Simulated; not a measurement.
# TlS4Br (built on the sites of a database entry of TlClO4), mode at q = (0, -0.5, -0.5) of 309.8i cm⁻¹, pattern of space group no. 20: energy from the parent against largest atomic shift, fitted and tested on a withheld row

System: TlS4Br (built on the sites of a database entry of TlClO4), mode at q = (0, -0.5, -0.5) of 309.8i cm⁻¹, pattern of space group no. 20, 2 Tl, 2 Br and 8 S in the cell. Cell as run: a = 6.617, b = 6.617, c = 9.357 Å, angles 90.0, 90.0, 90.0°, 12 atoms. From the study “TlS4Br (built on the sites of a database entry of TlClO4): following an unstable mode”.

Method: DFT PBEsol, scalar-relativistic, plane waves, PAW. Settings shared by all rows: cutoff 420 eV, Methfessel-Paxton occupations, smearing width 0.2 eV. Each path keeps the symmetry of its pattern, so a lower phase may lie along a pattern not tried. The volume moved by more than a tenth on the k mesh of the start, so the energy gain is rough. Spin-orbit coupling is left out, which can matter for the heavy elements here. A phonon run warned that its eigensolver left some bands unconverged in a pass. The starting cell was built on a prototype and not taken from a measurement, so the phase need not exist.

The table, with one value held back:

| largest atomic shift (Å) | energy from the parent (meV/atom) |
| --- | --- |
| 0 | 0.0 |
| 0.04 | -6.2 |
| 0.08 | -23.9 |
| 0.14 | -65.4 |
| 0.22 | ? |
| 0.32 | -112.3 |
| 0.45 | 320.3 |

Q: Choose a law, fit it, and give the withheld energy from the parent (largest atomic shift = 0.22 Å).

**Law.** Measured from the parent, where it is zero, the energy is expanded in even powers of the amplitude, as for a mode whose two signs are alike. In symbols, E = c2 u² + c4 u⁴ + c6 u⁶, with energy from the parent in meV/atom.

**Fit.** Least squares on 5 rows gives c2 = -3876.7, c4 = 27347.4 and c6 = -1936.73.

| largest atomic shift (Å) | computed | fit | computed − fit |
| --- | --- | --- | --- |
| 0.04 | -6.2 | -6.13 | -0.07 |
| 0.08 | -23.9 | -23.69 | -0.21 |
| 0.14 | -65.4 | -65.49 | 0.09 |
| 0.32 | -112.3 | -112.30 | 0.00 |
| 0.45 | 320.3 | 320.30 | 0.00 |

The quadratic term is negative, so the parent is unstable along this mode; the fit's minimum lies at u = 0.267 Å, 138 meV/atom down.

**Prediction.** At largest atomic shift = 0.22 Å the law predicts -123.79 meV/atom. The computed value is -121.2 meV/atom, 2.59 above the prediction (2.1 % of it). The row lies between fitted rows, so this is an interpolation. The miss is 24 times the rms residual of the fit, 0.11.

Measured cost of this study's runs, whether or not they are used above (PBEsol, TlS4Br, cutoff 420 eV), all on 8 threads of Intel Xeon Platinum 8488C (Sapphire Rapids), shared host:

| run | atoms | k-mesh | q-mesh | runs | wall time |
| --- | --- | --- | --- | --- | --- |
| SCF | 6 | 4×4×4 | – | 1 | 0.6 s |
| cell relaxation | 6 | 4×4×4 | – | 1 | 4.3 s |
| cell relaxation | 6 | 8×8×8 | – | 2 | 4.4 to 5.7 s each |
| DFPT phonons | 6 | 8×8×8 | – | 1 | 36 s |
| DFPT phonons | 6 | 8×8×8 | 2×2×2 | 1 | 1.9 min |
| SCF | 12 | 9×9×9 | – | 8 | 14 to 16 s each |
| cell relaxation | 12 | 9×9×9 | – | 1 | 8.6 min |
| SCF | 12 | 6×6×4 | – | 16 | 4.9 to 18 s each |
| cell relaxation | 12 | 6×6×4 | – | 1 | 8.2 min |

[Hosts, paths, dates, database ids (printed as entryN), source tags and the programs' standing remarks are cut or masked in the printed files.]
